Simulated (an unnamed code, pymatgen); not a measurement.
## Indexing a powder pattern

A single-phase powder gives the lines below with Cu Kα (mean) X-rays, λ = 1.54184 Å. Its formula is Zn2GaNiSe4. Its calculated density is 5.52 g/cm³.

Calculated pattern (pymatgen): kinematic powder X-ray diffraction, neutral independent atoms without anomalous dispersion, Lorentz-polarisation factor of an unpolarised beam without monochromator, no thermal factor. Listed are lines of intensity 2 or more between 5° and 60°.

```
2θ (°)   d (Å)      I
27.736  3.2164  100.0
46.055  1.9708   48.1
46.142  1.9673   23.9
54.537  1.6826   14.3
54.692  1.6783   28.3
```

Find the lattice, the cell and the symmetry.

A cell with tetragonal axes accounts for every line: 1/d² = (h² + k²)/a² + l²/c². Least squares over the listed lines gives 1/a² = 0.032299 and 1/c² = 0.008017 Å⁻².

| 2θ (°) | 1/d² obs | hkl | 1/d² calc |
| --- | --- | --- | --- |
| 27.736 | 0.09666 | 112 | 0.09666 |
| 46.055 | 0.25747 | 204 | 0.25746 |
| 46.142 | 0.25839 | 220 | 0.25839 |
| 54.537 | 0.35320 | 116 | 0.35320 |
| 54.692 | 0.35505 | 312 | 0.35505 |

Cell: a = 5.5643 Å, c = 11.1687 Å; volume 345.8 Å³.

A caution: the listed lines alone also index on a primitive cell 4 times smaller. The lines that need the cell above are too weak to be listed or lie outside the range, so it follows only from the chemistry or from better data.

In the true cell: All indices obey h+k+l=2n, so the lattice is body-centred (I). The space group sets no further condition on zones or rows. Absences alone leave I4, I-4, I4/m, I422, I4mm, I-4m2, I-42m and I4/mmm; intensities must choose among them. The listed lines don't settle it: they also obey conditions that the true group lacks (for one, 0kl: l=2n; hk0: k=2n; hhl: 2h+l=4n), since the lines that break them are weak, overlapped or out of range. Groups such as I4_1/acd, I4_1cd, I4_1/amd, I4_1md, I-42d, I4cm, I-4c2 and I4/mcm, each with conditions of its own, can't be excluded from this list.

Z = ρV/(1.6605 M) = 5.52 × 345.8/(1.6605 × 575.07) = 2.00, so Z = 2.

The pattern was computed from this structure, Zn2GaNiSe4, I-42m (no. 121):

```csv
site,atom,x,y,z
8i,Se,0.7591,0.2409,0.1207
2b,Ga,1/2,1/2,0
4d,Zn,1/2,0,1/4
2a,Ni,0,0,0
```

A made-up structure: cell and coordinates come from a PBEsol relaxation of a made-up starting structure.

What the underlying runs cost (Zn2GaNiSe4), all on 4 threads of Arm Neoverse V1, shared host:

| program | run | level | atoms | k-mesh | cutoff | wall time |
| --- | --- | --- | --- | --- | --- | --- |
| pymatgen | X-ray powder pattern | – | – | – | – | 1.5 s |
| unnamed code | cell relaxation | PBEsol, spin-polarised | 8 | 7×7×7 | 420 eV | 4.5 min |

[Logs are printed without paths, hosts, clocks, repeated set-up lines and the standing remarks that a program may print on its own settings, such as how far it seeks lower states.]

[A formula made up here can match a known compound.]
